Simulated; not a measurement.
# Simulated STM of 1T-SnI2, 2 layers, AA

What would an STM show on 1T-SnI2, 2 layers, AA at several biases?

Program: an electronic-structure code. Level of theory: plane-wave DFT, PBE-D3(BJ), built-in PAW, in the first sound run; inputs show where later runs differ. Results are calculated unless marked as measured.

## 1. The starting structure

The cell holds 6 atoms: 4 I and 2 Sn. Its edges and angles: a = 4.590 Å, b = 4.590 Å, c = 44.778 Å, α = 90.0°, β = 90.0°, γ = 120.0°. Vacuum lies along c.

## 2. Relaxing the slab

The starting cell is a guess, so the in-plane lattice and the atoms are relaxed first, with the slab cut off from its images along the normal.

The input, input.yaml:

```yaml
crystal:
  lattice:
    - [4.59, 0.0, 0.0]
    - [-2.295, 3.9750566034, 0.0]
    - [0.0, 0.0, 44.7777087644]
  atoms:
    - { symbol: I, position: [0.6666666667, 0.3333333333, 0.4232016448] }
    - { symbol: Sn, position: [0.0, 0.0, 0.4431764764] }
    - { symbol: I, position: [0.3333333333, 0.6666666667, 0.463151308] }
    - { symbol: I, position: [0.6666666667, 0.3333333333, 0.536848692] }
    - { symbol: Sn, position: [0.0, 0.0, 0.5568235236] }
    - { symbol: I, position: [0.3333333333, 0.6666666667, 0.5767983552] }
  periodic: [true, true, false]
kpoints:
  mp_grid: { grid: [7, 7, 1] }
hamiltonian:
  xc: pbe
  dispersion: d3bj
scf:
  occupations: { method: fermi_dirac, width: 0.05 }
  convergence: { dr2_threshold: 1.0e-09 }
relax:
  f_tol: 0.015
  max_steps: 90
  cell: {}
output:
  write_potential: true
  write_density: true
  volumetric_format: npy
```

Launch:

```sh
$ dft run input.yaml --threads 2 --pin off --max-ram 3072MiB --backend cpu --events-out ev --progress --plain --runs-dir out
```

Numbers of over 12 decimals in the logs are rounded to 6 here.

Output:

```text
Warning: relax.cell: scf.convergence.dr2_threshold = 1e-9 eV is looser than the 2.10631962002e-10 eV advised for a relaxation that steers and ends on the stress (1e-10 eV for each atom of the cell: 6, times the square of relax.cell.stress_2d_tol = 0.05 N/m over 16.9 Å (the atoms' height at the walk's start and 5 Å past either face), 2.962e-2 GPa, over a crystal's default 0.05). What an SCF threshold leaves in a stress goes as its square root, and in the free energy as the threshold itself, and one threshold admits the most on a small cell: [figures from the program's tests cut] Set scf.convergence.dr2_threshold to 2.10631962002e-10 eV or tighter. [rest of the remark cut]
Engine: dft, x86_64-unknown-linux-gnu
Pseudopotentials: kind: paw
Pseudopotential: I, paw, valence charge 17, recommended cutoff 420 eV (normal), I.paw
Pseudopotential: Sn, paw, valence charge 14, recommended cutoff 420 eV (normal), Sn.paw
Functional definition: PBE
  parameter kappa = 0.804
  parameter beta = 0.066725
  exchange = pbe_x(kappa = kappa, mu = beta*pi^2/3)
  correlation = pbe_c(beta = beta)
Crystal: 6 atoms, lattice volume = 816.992 Å³
Basis set: ecut = 420 eV, 16067 PW (Γ), exchange–correlation on 64×64×600 points (8 copies of the dense FFT grid, shifted against one another)
Bands: 58, of which v1, the nominal top of the filled ones, is band 48 counted from 1 (47 counted from 0)
Symmetry: 12 space group operations
Space group: P-3m1 (ITA 164), of the structure as read, at distance tolerance 9.3e-5 Å
k-points: 8 of 49
Non-local potential: I, projectors of the file, l = 0: 2, l = 1: 2, l = 2: 2, l = 3: 2
Non-local potential: Sn, projectors of the file, l = 0: 2, l = 1: 2, l = 2: 2, l = 3: 2
PAW form: soft (Blöchl's): semilocal exchange-correlation on the pseudo side does not see the compensation charge
PAW one-centre angular grid: I, 590 points (default); XC on 64 Gauss nodes
PAW one-centre angular grid: Sn, 590 points (default); XC on 64 Gauss nodes
Initial density: superposition of atomic densities (neutral atoms: chi_scale 0, normalization atom), corrected by the library's trained network
Initial wavefunctions: pseudopotential atomic-orbital guess
Functional: x = pbe(κ = 0.804, μ = 0.219515), c = pbe(β = 0.066725)
SCF iter   1: F=—  HF=-42097.639835 eV  |F-HF|=—  |Δ(HF+E_count)|=         —  Δρ=1.41e-3  dr2=1.71e-2  ethr=1.77e-3  ⟨swp⟩=16.4  Hψ=3083  notcnv=0  defer=3
preconditioner: auto → Resta (q_TF=auto, 1.909 Å⁻¹)  ε∞=1.6  [insulator: Δε(μ)=0.766 eV  Ē_g=9.951 eV  σ=0.050 eV  W_gap=1.00  n_scr=116 (ndim 8)  ℏωp=7.8 eV  f_vac=0.762  D(μ)=0.01/eV (n_scr^D=0)  ε∞_Penn≈1.6  vacuum switching on, ρ_ref=7.2e-3 e/Å³]
SCF iter   2: F=—  HF=-42097.642198 eV  |F-HF|=—  |Δ(HF+E_count)|=   2.36e-3  Δρ=8.47e-4  dr2=6.85e-3  ethr=1.79e-5  ⟨swp⟩=4.0  Hψ=1242  notcnv=0  defer=23
SCF iter   3: F=—  HF=-42097.644696 eV  |F-HF|=—  |Δ(HF+E_count)|=   2.50e-3  Δρ=4.90e-4  dr2=9.32e-3  ethr=7.13e-6  ⟨swp⟩=4.1  Hψ=1106  notcnv=0  defer=23
SCF iter   4: F=—  HF=-42097.644234 eV  |F-HF|=—  |Δ(HF+E_count)|=   4.62e-4  Δρ=1.15e-4  dr2=1.54e-4  ethr=7.13e-6  ⟨swp⟩=3.1  Hψ=641  notcnv=0  defer=23
SCF iter   5: F=—  HF=-42097.644354 eV  |F-HF|=—  |Δ(HF+E_count)|=   1.20e-4  Δρ=4.62e-5  dr2=2.11e-5  ethr=1.61e-7  ⟨swp⟩=3.4  Hψ=953  notcnv=0  defer=23
SCF iter   6: F=—  HF=-42097.644342 eV  |F-HF|=—  |Δ(HF+E_count)|=   1.20e-5  Δρ=1.40e-5  dr2=1.91e-6  ethr=2.20e-8  ⟨swp⟩=2.9  Hψ=824  notcnv=0  defer=23
SCF iter   7: F=—  HF=-42097.644390 eV  |F-HF|=—  |Δ(HF+E_count)|=   4.85e-5  Δρ=4.77e-6  dr2=2.29e-7  ethr=1.99e-9  ⟨swp⟩=3.8  Hψ=1031  notcnv=0  defer=24
SCF iter   8: F=—  HF=-42097.644391 eV  |F-HF|=—  |Δ(HF+E_count)|=   2.65e-7  Δρ=1.79e-6  dr2=3.15e-8  ethr=2.38e-10  ⟨swp⟩=3.0  Hψ=863  notcnv=0  defer=24
SCF iter   9: F=—  HF=-42097.644391 eV  |F-HF|=—  |Δ(HF+E_count)|=   2.93e-8  Δρ=4.89e-7  dr2=2.28e-9  ethr=3.28e-11  ⟨swp⟩=3.5  Hψ=1119  notcnv=0  defer=24
SCF iter  10: F=-42097.644391 eV  HF=-42097.644391 eV  |F-HF|=8.15e-10  |Δ(HF+E_count)|=   2.58e-9  Δρ=1.24e-7  dr2=1.88e-10  ethr=1.04e-12  ⟨swp⟩=12.6  Hψ=3251  notcnv=0
SCF 1 converged in 10 iterations: F = -42097.644391 eV  dr2 = 1.88e-10
  greatest PAW one-centre occupation: 0.999 electrons in one spin orbital (limit 2), on the I atom at site 3 (counted from 0), in its partial waves of l = 2
relax step   1: F+E_penalty+E_count = -42097.64439063 eV  Δ(F+E_penalty+E_count) = +0.000e0 eV  max|allowed force component| = 4.137e0 eV/Å  Δτ_max = 0.0000 Å  P = +31.843 N/m  Ω = 816.992 Å³  fix = [c, alpha, beta]  reactions: c +0.000 N/m  (10 SCF iters, accepted)
Crystal: 6 atoms, lattice volume = 848.587 Å³
Basis set: ecut = 420 eV, 16595 PW (Γ), exchange–correlation on 64×64×600 points (8 copies of the dense FFT grid, shifted against one another)
Initial density: handed on by an earlier stage of this run
Initial wavefunctions: those handed on with the density
iter 1 solved again at ethr=8.18e-5 eV; its pass at ethr=3.10e-3 eV (dr2=7.85e-2 eV) is discarded
SCF iter   1: F=—  HF=-42101.282670 eV  |F-HF|=—  |Δ(HF+E_count)|=         —  Δρ=2.00e-3  dr2=8.08e-2  ethr=8.18e-5  ⟨swp⟩=4.4  Hψ=3250  notcnv=0
preconditioner: auto → Resta (q_TF=auto, 1.897 Å⁻¹)  ε∞=1.6  [insulator: Δε(μ)=0.930 eV  Ē_g=9.624 eV  σ=0.050 eV  W_gap=1.00  n_scr=116 (ndim 8)  ℏωp=7.6 eV  f_vac=0.757  D(μ)=0.00/eV (n_scr^D=0)  ε∞_Penn≈1.6  vacuum switching on, ρ_ref=6.7e-3 e/Å³]
SCF iter   2: F=—  HF=-42101.260915 eV  |F-HF|=—  |Δ(HF+E_count)|=   2.18e-2  Δρ=8.56e-4  dr2=6.11e-3  ethr=8.18e-5  ⟨swp⟩=4.1  Hψ=849  notcnv=0  defer=2
SCF iter   3: F=—  HF=-42101.261112 eV  |F-HF|=—  |Δ(HF+E_count)|=   1.97e-4  Δρ=4.39e-4  dr2=5.16e-3  ethr=6.37e-6  ⟨swp⟩=3.8  Hψ=981  notcnv=0  defer=2
SCF iter   4: F=—  HF=-42101.260756 eV  |F-HF|=—  |Δ(HF+E_count)|=   3.56e-4  Δρ=2.43e-4  dr2=1.38e-3  ethr=5.38e-6  ⟨swp⟩=2.9  Hψ=644  notcnv=0  defer=2
SCF iter   5: F=—  HF=-42101.260721 eV  |F-HF|=—  |Δ(HF+E_count)|=   3.51e-5  Δρ=9.30e-5  dr2=1.32e-4  ethr=1.43e-6  ⟨swp⟩=2.1  Hψ=570  notcnv=0  defer=2
SCF iter   6: F=—  HF=-42101.260743 eV  |F-HF|=—  |Δ(HF+E_count)|=   2.20e-5  Δρ=2.18e-5  dr2=6.85e-6  ethr=1.38e-7  ⟨swp⟩=3.1  Hψ=770  notcnv=0  defer=3
SCF iter   7: F=—  HF=-42101.260794 eV  |F-HF|=—  |Δ(HF+E_count)|=   5.10e-5  Δρ=5.34e-6  dr2=1.77e-7  ethr=7.13e-9  ⟨swp⟩=3.0  Hψ=768  notcnv=0  defer=3
SCF iter   8: F=—  HF=-42101.260794 eV  |F-HF|=—  |Δ(HF+E_count)|=   6.40e-8  Δρ=1.40e-6  dr2=1.88e-8  ethr=1.85e-10  ⟨swp⟩=3.0  Hψ=1053  notcnv=0  defer=3
[...]
relax step   8: F+E_penalty+E_count = -42104.57091399 eV  Δ(F+E_penalty+E_count) = -1.219e-1 eV  max|allowed force component| = 9.521e-2 eV/Å  Δτ_max = 0.2000 Å  P = -0.699 N/m  Ω = 847.539 Å³  energy of the carried Pulay correction = -1.904e-3 eV  fix = [c, alpha, beta]  reactions: c -0.000 N/m  (10 SCF iters, accepted)
relax step   9: F+E_penalty+E_count = -42104.65892756 eV  Δ(F+E_penalty+E_count) = -8.801e-2 eV  max|allowed force component| = 5.923e-2 eV/Å  Δτ_max = 0.2000 Å  P = -0.541 N/m  Ω = 819.625 Å³  energy of the carried Pulay correction = -1.669e-4 eV  fix = [c, alpha, beta]  reactions: c -0.000 N/m  (9 SCF iters, accepted)
relax step  10: F+E_penalty+E_count = -42104.70963104 eV  Δ(F+E_penalty+E_count) = -5.070e-2 eV  max|allowed force component| = 3.919e-2 eV/Å  Δτ_max = 0.1959 Å  P = -0.194 N/m  Ω = 790.862 Å³  energy of the carried Pulay correction = +1.686e-3 eV  fix = [c, alpha, beta]  reactions: c -0.000 N/m  (10 SCF iters, accepted)
relax step  11: F+E_penalty+E_count = -42104.72285676 eV  Δ(F+E_penalty+E_count) = -1.323e-2 eV  max|allowed force component| = 1.834e-2 eV/Å  Δτ_max = 0.1518 Å  P = +0.145 N/m  Ω = 771.059 Å³  energy of the carried Pulay correction = +3.001e-3 eV  fix = [c, alpha, beta]  reactions: c +0.000 N/m  (10 SCF iters, accepted)
relax step  12: F+E_penalty+E_count = -42104.72352496 eV  Δ(F+E_penalty+E_count) = -6.682e-4 eV  max|allowed force component| = 4.526e-3 eV/Å  Δτ_max = 0.0339 Å  P = -0.035 N/m  Ω = 775.728 Å³  energy of the carried Pulay correction = +2.688e-3 eV  fix = [c, alpha, beta]  reactions: c -0.000 N/m  (8 SCF iters, accepted)
relax step  13: F+E_penalty+E_count = -42104.72214639 eV  Δ(F+E_penalty+E_count) = +1.379e-3 eV  max|allowed force component| = 4.528e-3 eV/Å  Δτ_max = 0.0000 Å  P = -0.059 N/m  Ω = 775.728 Å³  fix = [c, alpha, beta]  reactions: c -0.000 N/m  stress off target by 5.89e-2 N/m on what of the cell is left free  SCF on the basis re-selected at this cell (its energy is not comparable with the rows above)  (6 SCF iters)
relax step  14: F+E_penalty+E_count = -42104.72228429 eV  Δ(F+E_penalty+E_count) = -1.379e-4 eV  max|allowed force component| = 8.417e-4 eV/Å  Δτ_max = 0.0026 Å  P = -0.006 N/m  Ω = 774.121 Å³  energy of the carried Pulay correction = +5.658e-5 eV  fix = [c, alpha, beta]  reactions: c -0.000 N/m  (7 SCF iters, accepted)
iter 1 solved again at ethr=2.44e-6 eV; its pass at ethr=3.10e-3 eV (dr2=2.34e-3 eV) is discarded
SCF iter   1: F=—  HF=-42104.722176 eV  |F-HF|=—  |Δ(HF+E_count)|=         —  Δρ=1.51e-6  dr2=1.60e-8  ethr=2.44e-6  ⟨swp⟩=4.4  Hψ=4058  notcnv=0
eigensolver tolerance schedule: the retry pair's looser diagonalisation over-reported the residual by 145984.11 of it (diagonalisation noise at an unbounded share of the residual, at the tolerance the schedule requests for it); recorded, not acted on — ethr = c·dr2/N_el stays at c = 1.0e-1
SCF iter   2: F=—  HF=-42104.722227 eV  |F-HF|=—  |Δ(HF+E_count)|=   5.06e-5  Δρ=1.11e-6  dr2=1.51e-8  ethr=1.67e-11  ⟨swp⟩=6.5  Hψ=1784  notcnv=0
SCF iter   3: F=—  HF=-42104.722227 eV  |F-HF|=—  |Δ(HF+E_count)|=   2.79e-9  Δρ=6.71e-7  dr2=2.58e-9  ethr=1.57e-11  ⟨swp⟩=2.4  Hψ=645  notcnv=0
SCF iter   4: F=—  HF=-42104.722227 eV  |F-HF|=—  |Δ(HF+E_count)|=  2.62e-10  Δρ=3.87e-7  dr2=3.27e-9  ethr=2.69e-12  ⟨swp⟩=2.4  Hψ=889  notcnv=0
SCF iter   5: F=—  HF=-42104.722227 eV  |F-HF|=—  |Δ(HF+E_count)|=  5.24e-10  Δρ=2.60e-7  dr2=1.05e-9  ethr=2.69e-12  ⟨swp⟩=2.1  Hψ=559  notcnv=0
SCF iter   6: F=-42104.722227 eV  HF=-42104.722227 eV  |F-HF|=2.98e-10  |Δ(HF+E_count)|=  2.04e-10  Δρ=1.24e-7  dr2=9.28e-11  ethr=1.04e-12  ⟨swp⟩=17.5  Hψ=2948  notcnv=0
SCF 15 converged in 6 iterations: F = -42104.722227 eV  dr2 = 9.28e-11
relax step  15: F+E_penalty+E_count = -42104.72222705 eV  Δ(F+E_penalty+E_count) = +5.724e-5 eV  max|allowed force component| = 8.484e-4 eV/Å  Δτ_max = 0.0000 Å  P = -0.006 N/m  Ω = 774.121 Å³  fix = [c, alpha, beta]  reactions: c -0.000 N/m  stress off target by 5.97e-3 N/m on what of the cell is left free  SCF on the basis re-selected at this cell (its energy is not comparable with the rows above)  (6 SCF iters)
basis re-selected at this cell: Δ(F+E_penalty+E_count) = +5.724e-5 eV, ΔP = +0.000 N/m vs the last step (what re-selecting the basis moved, of the pressure what is left beyond the Pulay correction that the steps carried, after the strain that the cell walked since its last selection, with what the two solves' SCF thresholds leave and, on support functions, any second-order correction that the steps lacked; it is no m [...]
WARN: The input density's exchange-correlation potential varies sharply where the density is thin. Do not read a vacuum level from v_tot or v_xc, or from such a field of the output density. On a cell that repeats whose density bears no net charge and no dipole along the vacuum's axis use v_es (v_loc + v_h of the components); under efield.dipole_correction with no amplitude use v_es + v_field, which holds any external [...]
SCF converged after 6 iterations
Free energy (F): -42104.722227 eV
Harris-Foulkes:  -42104.722227 eV  (|F-HF|=2.98e-10)
Internal energy: -42104.722227 eV  (E = F + TS)
E sigma→0 (E₀):  -42104.722227 eV
Fermi energy:    -4.740183 eV
--- Per-component energies (eV) ---
  E_band       = -2906.849674
  E_kinetic    = 1122.595762
  E_local      = -335333.561829  (includes V_loc(G=0)·N_el)
  E_nonlocal   = -430.530086
  E_hartree    = 167399.217591
  E_xc         = -1278.228016
  E_vxc        = -706.078231  (∫ρ·V_xc dr)
  E_paw        = -27526.042814  (= ΣΔE_a)
  E_vpaw       = -2357.710662  (= ΣTr[D̂ρ^β])
  E_aug_tail   = -0.000081  (compensation charges beyond the density's cutoff)
  E_ewald      = 153943.367956
  E_disp       = -1.540709  (pairwise vdW)
  E_smearing   = -0.000000  (= −TS)
  E_closure    = 0.000000  (closes the sum)
  Σ components = -42104.722227   (vs F -42104.722227, Δ=0.00e0)
--- Forces (eV/Å), atoms counted from 1 ---
  atom   1  I      0.00000000     0.00000000    -0.00061796
  atom   2  Sn    -0.00000000    -0.00000000     0.00000923
  atom   3  I     -0.00000000    -0.00000000     0.00084838
  atom   4  I      0.00000000     0.00000000    -0.00084838
  atom   5  Sn     0.00000000     0.00000000    -0.00000923
  atom   6  I     -0.00000000    -0.00000000     0.00061796
  max |Σ_I F_I| component: 4.63e-18 eV/Å
--- 2D stress c σ (N/m, compression-positive) ---
       -0.005972       0.000000       0.000000
       -0.000000      -0.005972      -0.000000
        0.000000      -0.000000      -0.000000
  P = ½ c Tr σ = -0.0060 N/m
--- Band table (eV; the first three rows and the last of 8) ---
  k-point 0: bands = [... 44 lower, -6.8477, -6.8477, -6.4386, -5.8259, -3.8075, -3.6596, -2.9714, -2.9714, ... 6 higher]
  k-point 1: bands = [... 44 lower, -6.9087, -6.7996, -5.9306, -5.7830, -3.3965, -3.2255, -2.9224, -2.7923, ... 6 higher]
  k-point 2: bands = [... 44 lower, -7.0225, -6.8672, -6.2550, -5.9556, -3.2690, -2.9612, -2.5303, -2.3745, ... 6 higher]
  k-point 7: bands = [... 44 lower, -7.1794, -7.0871, -6.2127, -5.9379, -2.7819, -2.6089, -2.2975, -2.2136, ... 6 higher]
  ° read free of the cell's end (the report's vacuum.weakly_bound_levels)
--- Relaxed structure (13 steps of the walk, 13 accepted, 2 SCFs on fresh bases) ---
  F+E_penalty+E_count = -42104.72222705 eV   max|allowed force component| = 8.484e-4 eV/Å   (the final SCF, on the basis selected at the relaxed cell)
  cell:  # Å, volume = 774.1207 Å³
    - [4.467948, 0.0, 0]
    - [-2.233974, 3.869356, 0]
    - [0, 0, 44.7777087644]
  atoms:
    - { symbol: I, position: [0.666667, 0.333333, 0.379950] }
    - { symbol: Sn, position: [-1.5380941707281272e-17, 0, 0.421875] }
    - { symbol: I, position: [0.333333, 0.666667, 0.463724] }
    - { symbol: I, position: [0.666667, 0.333333, 0.536276] }
    - { symbol: Sn, position: [1.5380941707281275e-17, 0, 0.578125] }
    - { symbol: I, position: [0.333333, 0.666667, 0.620050] }
```

Run time: 2.8 min. Hardware: 2 threads of Intel Xeon Platinum 8488C (Sapphire Rapids), shared host; peak memory 1.2 GiB.

Step by step:

```
step  energy less that of the first step (eV)  largest force component (eV/Å)  volume (Å³)
   1                                   0.0000                          4.1366       816.99
   2                                  -3.6164                          2.6311       848.59
   3                                  -5.3495                          1.6480       866.83
   4                                  -6.1405                          0.9464       880.54
   5                                  -6.4882                          0.4978       889.99
   6                                  -6.6753                          0.2566       891.15
   7                                  -6.8046                          0.1343       880.44
   8                                  -6.9265                          0.0952       847.54
   9                                  -7.0145                          0.0592       819.63
  10                                  -7.0652                          0.0392       790.86
  11                                  -7.0785                          0.0183       771.06
  12                                  -7.0791                          0.0045       775.73
 13*                                  -7.0778                          0.0045       775.73
  14                                  -7.0779                          0.0008       774.12
 15*                                  -7.0778                          0.0008       774.12
```

Relaxation steps marked * repeat the geometry before them on a plane-wave basis chosen anew for their cell, so energy and pressure can jump there.

The run keeps the 12 symmetry operations that it works with, so distortions that break them were not tested.

```
cell as run  before  after  change
      a (Å)   4.590  4.468  -2.7 %
      b (Å)   4.590  4.468  -2.7 %
```

The atoms that moved most (Å, along periodic axes as changes of fractional coordinates times the final cell, across vacuum about the mean position):

```
atom     dx     dy      dz  length
  I1  0.000  0.000  -1.937   1.937
  I6  0.000  0.000   1.937   1.937
 Sn5  0.000  0.000   0.954   0.954
 Sn2  0.000  0.000  -0.954   0.954
  I3  0.000  0.000   0.026   0.026
  I4  0.000  0.000  -0.026   0.026
```

The relaxed structure:

```xyz
6
Lattice="4.4679 0.0000 0.0000 -2.2340 3.8694 0.0000 0.0000 0.0000 44.7777" Properties=species:S:1:pos:R:3
I     2.2340    1.2898   17.0133
Sn    0.0000    0.0000   18.8906
I     0.0000    2.5796   20.7645
I     2.2340    1.2898   24.0132
Sn    0.0000    0.0000   25.8871
I     0.0000    2.5796   27.7644
```

Numbers from this step:

* gap on the k-mesh: 1.975 eV

The lattice constant a goes from 4.590 to 4.468 Å.

[end of part 1 of 3]

[Logs are printed without paths, hosts, clocks, repeated set-up lines and the standing remarks that a program may print on its own settings, such as how far it seeks lower states.]

[Hosts, paths, dates, database ids (printed as entryN), source tags and the programs' standing remarks are cut or masked in the printed files.]
